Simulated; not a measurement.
# Fe/AlN/Fe: point defects in the barrier, part 11 of 11

The clean Fe/AlN/Fe junction against two with a defect, one in every cell. Both electrodes are Fe bcc(001) sqrt2 x sqrt2; the barrier is AlN rock salt(001) sqrt2 x sqrt2 (non-polar). In the first transport cell, after relaxation, the nearest pair of electrode and barrier is Fe–N at 2.54 Å, at a slant, at the lower face and Fe–N at 2.54 Å, at a slant, at the upper one. The defect repeats every 4.1 Å in its plane, so the defects form a dense ordered sheet. All share a net of side 4.07 Å, which strains the lower electrode by +1.7 % and the barrier by +0.0 %, against typed lattice constants near PBE's. The first steps treat the bulk electrodes alone.

PBE DFT, plane waves, PAW files (the session's first sound run).

So far, conductance g0 of the junction (G₀): step 10 (conductance with antiparallel moments, inserted N vacancy …) 0.0112.

### 14. Antiparallel alignment, 68 atoms

Level of this step: PBE DFT, plane waves, PAW files; ballistic transmission by layer matching between semi-infinite leads.

The antiparallel state for this cell.

The input, input.yaml:

```yaml
crystal:
  lattice:
    - [4.07, 0.0, 0.0]
    - [0.0, 4.07, 0.0]
    - [0.0, 0.0, 58.4607759339]
  atoms:
    - { symbol: Fe, position: [0.99303428, 0.99303428, 0.1197384039], spin: 2.4 }
    - { symbol: Fe, position: [0.49303428, 0.49303428, 0.1197384039], spin: 2.4 }
    - { symbol: Fe, position: [0.49303428, 0.99303428, 0.1435571017], spin: 2.4 }
    - { symbol: Fe, position: [0.99303428, 0.49303428, 0.1435571017], spin: 2.4 }
    - { symbol: Fe, position: [0.99303428, 0.99303428, 0.1673757994], spin: 2.4 }
    - { symbol: Fe, position: [0.49303428, 0.49303428, 0.1673757994], spin: 2.4 }
    - { symbol: Fe, position: [0.49303428, 0.99303428, 0.1911944972], spin: 2.4 }
    - { symbol: Fe, position: [0.99303428, 0.49303428, 0.1911944972], spin: 2.4 }
    - { symbol: Fe, position: [0.99303428, 0.99303428, 0.215013195], spin: 2.4 }
    - { symbol: Fe, position: [0.49303428, 0.49303428, 0.215013195], spin: 2.4 }
    - { symbol: Fe, position: [0.49303428, 0.99303428, 0.2388318927], spin: 2.4 }
    - { symbol: Fe, position: [0.99303428, 0.49303428, 0.2388318927], spin: 2.4 }
    - { symbol: Fe, position: [0.99303428, 0.99303428, 0.2626505905], spin: 2.4 }
    - { symbol: Fe, position: [0.49303428, 0.49303428, 0.2626505905], spin: 2.4 }
    - { symbol: Fe, position: [0.49303428, 0.99303428, 0.2864692883], spin: 2.4 }
    - { symbol: Fe, position: [0.99303428, 0.49303428, 0.2864692883], spin: 2.4 }
    - { symbol: Fe, position: [0.99303428, 0.99303428, 0.3102879861], spin: 2.4 }
    - { symbol: Fe, position: [0.49303428, 0.49303428, 0.3102879861], spin: 2.4 }
    - { symbol: Fe, position: [0.49303428, 0.99303428, 0.3341066838], spin: 2.4 }
    - { symbol: Fe, position: [0.99303428, 0.49303428, 0.3341066838], spin: 2.4 }
    - { symbol: Fe, position: [0.99303428, 0.99303428, 0.3579253816], spin: 2.4 }
    - { symbol: Fe, position: [0.49303428, 0.49303428, 0.3579253816], spin: 2.4 }
    - { symbol: Fe, position: [0.49303428, 0.99303428, 0.3817440794], spin: 2.4 }
    - { symbol: Fe, position: [0.99303428, 0.49303428, 0.3817440794], spin: 2.4 }
    - { symbol: Fe, position: [0.97934735, 0.02065265, 0.4071801844], spin: 2.4 }
    - { symbol: Fe, position: [0.52065265, 0.47934735, 0.4071801844], spin: 2.4 }
    - { symbol: "N", position: [0.25, 0.25, 0.4305138264] }
    - { symbol: "N", position: [0.75, 0.75, 0.4305138264] }
    - { symbol: Na, position: [0.75, 0.25, 0.4469292423], spin: 1.0 }
    - { symbol: Al, position: [0.25, 0.75, 0.4396563076] }
    - { symbol: "N", position: [0.75, 0.25, 0.4846207696] }
    - { symbol: "N", position: [0.25, 0.75, 0.476064729] }
    - { symbol: Al, position: [0.25, 0.25, 0.4842453009] }
    - { symbol: Al, position: [0.75, 0.75, 0.4842453009] }
    - { symbol: "N", position: [0.25, 0.25, 0.517903774] }
    - { symbol: "N", position: [0.75, 0.75, 0.517903774] }
    - { symbol: Al, position: [0.75, 0.25, 0.5194724865] }
    - { symbol: Al, position: [0.25, 0.75, 0.5215344747] }
    - { symbol: "N", position: [0.75, 0.25, 0.554467567] }
    - { symbol: "N", position: [0.25, 0.75, 0.5539197947] }
    - { symbol: Al, position: [0.25, 0.25, 0.5568195419] }
    - { symbol: Al, position: [0.75, 0.75, 0.5568195419] }
    - { symbol: Fe, position: [0.96783195, 0.46783195, 0.5942683167], spin: -2.4 }
    - { symbol: Fe, position: [0.53216805, 0.03216805, 0.5942683167], spin: -2.4 }
    - { symbol: Fe, position: [0.48800901, 0.51199099, 0.6182559206], spin: -2.4 }
    - { symbol: Fe, position: [0.98800901, 0.01199099, 0.6182559206], spin: -2.4 }
    - { symbol: Fe, position: [0.98800901, 0.51199099, 0.6420746184], spin: -2.4 }
    - { symbol: Fe, position: [0.48800901, 0.01199099, 0.6420746184], spin: -2.4 }
    - { symbol: Fe, position: [0.48800901, 0.51199099, 0.6658933162], spin: -2.4 }
    - { symbol: Fe, position: [0.98800901, 0.01199099, 0.6658933162], spin: -2.4 }
    - { symbol: Fe, position: [0.98800901, 0.51199099, 0.6897120139], spin: -2.4 }
    - { symbol: Fe, position: [0.48800901, 0.01199099, 0.6897120139], spin: -2.4 }
    - { symbol: Fe, position: [0.48800901, 0.51199099, 0.7135307117], spin: -2.4 }
    - { symbol: Fe, position: [0.98800901, 0.01199099, 0.7135307117], spin: -2.4 }
    - { symbol: Fe, position: [0.98800901, 0.51199099, 0.7373494095], spin: -2.4 }
    - { symbol: Fe, position: [0.48800901, 0.01199099, 0.7373494095], spin: -2.4 }
    - { symbol: Fe, position: [0.48800901, 0.51199099, 0.7611681073], spin: -2.4 }
    - { symbol: Fe, position: [0.98800901, 0.01199099, 0.7611681073], spin: -2.4 }
    - { symbol: Fe, position: [0.98800901, 0.51199099, 0.784986805], spin: -2.4 }
    - { symbol: Fe, position: [0.48800901, 0.01199099, 0.784986805], spin: -2.4 }
    - { symbol: Fe, position: [0.48800901, 0.51199099, 0.8088055028], spin: -2.4 }
    - { symbol: Fe, position: [0.98800901, 0.01199099, 0.8088055028], spin: -2.4 }
    - { symbol: Fe, position: [0.98800901, 0.51199099, 0.8326242006], spin: -2.4 }
    - { symbol: Fe, position: [0.48800901, 0.01199099, 0.8326242006], spin: -2.4 }
    - { symbol: Fe, position: [0.48800901, 0.51199099, 0.8564428983], spin: -2.4 }
    - { symbol: Fe, position: [0.98800901, 0.01199099, 0.8564428983], spin: -2.4 }
    - { symbol: Fe, position: [0.98800901, 0.51199099, 0.8802615961], spin: -2.4 }
    - { symbol: Fe, position: [0.48800901, 0.01199099, 0.8802615961], spin: -2.4 }
magnetization:
  spin_polarized: true
kpoints:
  mp_grid: { grid: [8, 8, 1] }
scf:
  occupations: { method: fermi_dirac, width: 0.1 }
  max_iter: 150
hamiltonian:
  xc: pbe
output:
  transmission:
    kmesh: [16, 16]
    e_range: [-0.26, 0.27]
    de: 0.0375
    leads: [[10, 12], [54, 56]]
```

Launch:

```console
$ dft run input.yaml --threads 8 --pin off --max-ram 40960MiB --backend cuda --events-out ev --progress --plain --runs-dir out --max-vram 78GiB
```

Numbers of over 12 decimals in the logs are rounded to 6 here.

Log:

```text
Engine: dft, aarch64-unknown-linux-gnu
Pseudopotentials: kind: paw
Pseudopotential: Fe, paw, valence charge 16, recommended cutoff 420 eV (normal), Fe.paw
Pseudopotential: N, paw, valence charge 5, recommended cutoff 420 eV (normal), N.paw
Pseudopotential: Na, paw, valence charge 9, recommended cutoff 420 eV (normal), Na.paw
Pseudopotential: Al, paw, valence charge 3, recommended cutoff 420 eV (normal), Al.paw
Functional definition: PBE
  parameter kappa = 0.804
  parameter beta = 0.066725
  exchange = pbe_x(kappa = kappa, mu = beta*pi^2/3)
  correlation = pbe_c(beta = beta)
[...]
Crystal: 68 atoms, lattice volume = 968.397 Å³
Basis set: ecut = 420 eV, 18971 PW (Γ)
Bands: 617, of which v1, the nominal top of the filled ones, is band 451 counted from 1 (450 counted from 0)
Symmetry: 1 space group operations
Space group: P1 (ITA 1), of the structure as read, at distance tolerance 9.9e-5 Å
Magnetic group: BNS 1.1 (UNI 1), of the structure as read, at distance tolerance 9.9e-5 Å
k-points: 34 of 64 (time reversal used)
Non-local potential: Fe, projectors of the file, l = 0: 3, l = 1: 2, l = 2: 3, l = 3: 1
Non-local potential: N, projectors of the file, l = 0: 2, l = 1: 2, l = 2: 1
Non-local potential: Na, projectors of the file, l = 0: 3, l = 1: 2, l = 2: 1
Non-local potential: Al, projectors of the file, l = 0: 2, l = 1: 2, l = 2: 1
PAW form: soft (Blöchl's): semilocal exchange-correlation on the pseudo side does not see the compensation charge
PAW one-centre angular grid: Fe, 590 points (default); XC on 64 Gauss nodes
PAW one-centre angular grid: N, 110 points (default); XC on 64 Gauss nodes
PAW one-centre angular grid: Na, 110 points (default); XC on 64 Gauss nodes
PAW one-centre angular grid: Al, 110 points (default); XC on 64 Gauss nodes
Initial density: superposition of atomic densities (neutral atoms: chi_scale 0, normalization atom)
Starting moments: Σ|m| = 125.8 μB on 53 of 68 sites
Initial wavefunctions: pseudopotential atomic-orbital guess
[...]
Functional: x = pbe(κ = 0.804, μ = 0.219515), c = pbe(β = 0.066725)
SCF iter   1: F=—  HF=-241323.228927 eV  |F-HF|=—  |Δ(HF+E_count)|=         —  Δρ=6.77e-2 (↑6.77e-2 ↓6.64e-2)  dr2=2.97e2  dr2_m=1.26e1  M=-0.811 μB ∫|m|=118.174 μB  β_m=0.30  ethr=3.10e-3  ⟨swp⟩=6.2  Hψ=172110  notcnv=0  defer=3579
Mixer restart at iter 1: flushing history
preconditioner: auto → LDOS  [metal: Δε(μ)=0.002 eV  Ē_g=7.686 eV  σ=0.100 eV  W_gap=0.00  n_scr=330 (ndim 8)  ℏωp=26.3 eV  f_vac=0.194  D(μ)=52.80/eV (n_scr^D=478)]
spin=Collinear: LDOS preconditioning applied to the charge; magnetization (m = ρ↑ − ρ↓) channel mixes plain (no charge-response kernel on spin).
SCF iter   2: F=—  HF=-241287.119361 eV  |F-HF|=—  |Δ(HF+E_count)|=    3.61e1  Δρ=3.45e-2 (↑3.45e-2 ↓3.42e-2)  dr2=7.62e1  dr2_m=7.90e0  M=-0.576 μB ∫|m|=124.887 μB  β_m=0.35  ethr=3.10e-3  ⟨swp⟩=3.0  Hψ=74460  notcnv=0  defer=4961
SCF iter   3: F=—  HF=-241300.443006 eV  |F-HF|=—  |Δ(HF+E_count)|=    1.33e1  Δρ=1.72e-2 (↑1.72e-2 ↓1.67e-2)  dr2=2.05e1  dr2_m=1.84e0  M=-0.741 μB ∫|m|=123.339 μB  β_m=0.41  ethr=3.10e-3  ⟨swp⟩=2.5  Hψ=63504  notcnv=0  defer=4983
SCF iter   4: F=—  HF=-241307.836397 eV  |F-HF|=—  |Δ(HF+E_count)|=    7.39e0  Δρ=9.14e-3 (↑9.14e-3 ↓9.01e-3)  dr2=6.54e0  dr2_m=5.85e-1  M=-0.883 μB ∫|m|=124.537 μB  β_m=0.50  ethr=2.27e-3  ⟨swp⟩=2.2  Hψ=49440  notcnv=0  defer=4963
SCF iter   5: F=—  HF=-241310.519687 eV  |F-HF|=—  |Δ(HF+E_count)|=    2.68e0  Δρ=4.31e-3 (↑4.22e-3 ↓4.31e-3)  dr2=4.75e-1  dr2_m=1.30e-1  M=-0.997 μB ∫|m|=125.318 μB  β_m=0.52  ethr=7.25e-4  ⟨swp⟩=2.2  Hψ=61212  notcnv=0  defer=4989
SCF iter   6: F=—  HF=-241310.669825 eV  |F-HF|=—  |Δ(HF+E_count)|=   1.50e-1  Δρ=2.92e-3 (↑2.81e-3 ↓2.92e-3)  dr2=1.85e-1  dr2_m=5.04e-2  M=-1.075 μB ∫|m|=125.720 μB  β_m=0.69  ethr=5.27e-5  ⟨swp⟩=2.1  Hψ=68913  notcnv=0  defer=4996
[...]
SCF iter  15: F=—  HF=-241310.653458 eV  |F-HF|=—  |Δ(HF+E_count)|=   6.20e-8  Δρ=4.45e-6 (↑3.25e-6 ↓4.45e-6)  dr2=2.26e-7  dr2_m=8.36e-8  M=-1.089 μB ∫|m|=125.699 μB  β_m=0.68  ethr=2.24e-11  ⟨swp⟩=3.2  Hψ=95876  notcnv=0  defer=4993
[...]
SCF 1 converged in 17 iterations: F = -241310.653458 eV  dr2 = 6.21e-8
[...]
SCF converged after 17 iterations
[...]
```

The job ended after 7.2 min (1 × NVIDIA GB200 with 8 threads of Arm Neoverse V2, shared host; peak memory 3.7 GiB).

The run was cut off at the time limit after its SCF cycle had converged; no result of it is taken.

### 15. The runs side by side

This step: Conductance with and without a point defect in the barrier.

No new run: the results side by side.

Ladder, by row:

```csv
level,run,G (S/m²),resistance beyond half of each lead's own (Ω µm²),core seconds
clean,converged,2.24e12,0.4462,1316
"clean, antiparallel",converged,9.86e11,1.013,1707
N vacancy in the middle,converged,6.44e12,0.1545,1753
"N vacancy in the middle, antiparallel",converged,5.26e12,0.1892,1980
Na on Al at the lower face,converged,2.58e12,0.3862,3287
"Na on Al at the lower face, antiparallel",timeout,-,-,2868
```

### 16. Outcome

| Property | Result |
| --- | --- |
| conductance, clean | 2.2e12 S/m² |
| conductance, clean, antiparallel | 9.9e11 S/m² |
| conductance, N vacancy in the middle | 6.4e12 S/m² |
| conductance, N vacancy in the middle, antiparallel | 5.3e12 S/m² |
| conductance, Na on Al at the lower face | 2.6e12 S/m² |

In words: With N vacancy in the middle the conductance is 2.9 times that of the clean junction. With Na on Al at the lower face the conductance is 1.2 times that of the clean junction, a change inside the error estimates. The program's largest error estimate on these conductances is 104 %, from the leads' potential steps, in the run that gave 2.2e12 S/m², so that value may be off by a large factor, and what is derived from it shares the doubt. In 3 of these 5 runs a lead's potential steps by more than 25 meV, which the program flags as too much. No spin-orbit coupling, phonons, disorder or image charges enter; the interfaces are ordered, one cell wide and lattice-matched by strain. Semilocal gaps are too small, which can bring a band edge of the barrier nearer to the Fermi level than it is. One defect in so small a cell is a dense ordered array, not an isolated defect.

[Logs are printed without paths, hosts, clocks, repeated set-up lines and the standing remarks that a program may print on its own settings, such as how far it seeks lower states.]

[Hosts, paths, dates, database ids (printed as entryN), source tags and the programs' standing remarks are cut or masked in the printed files.]
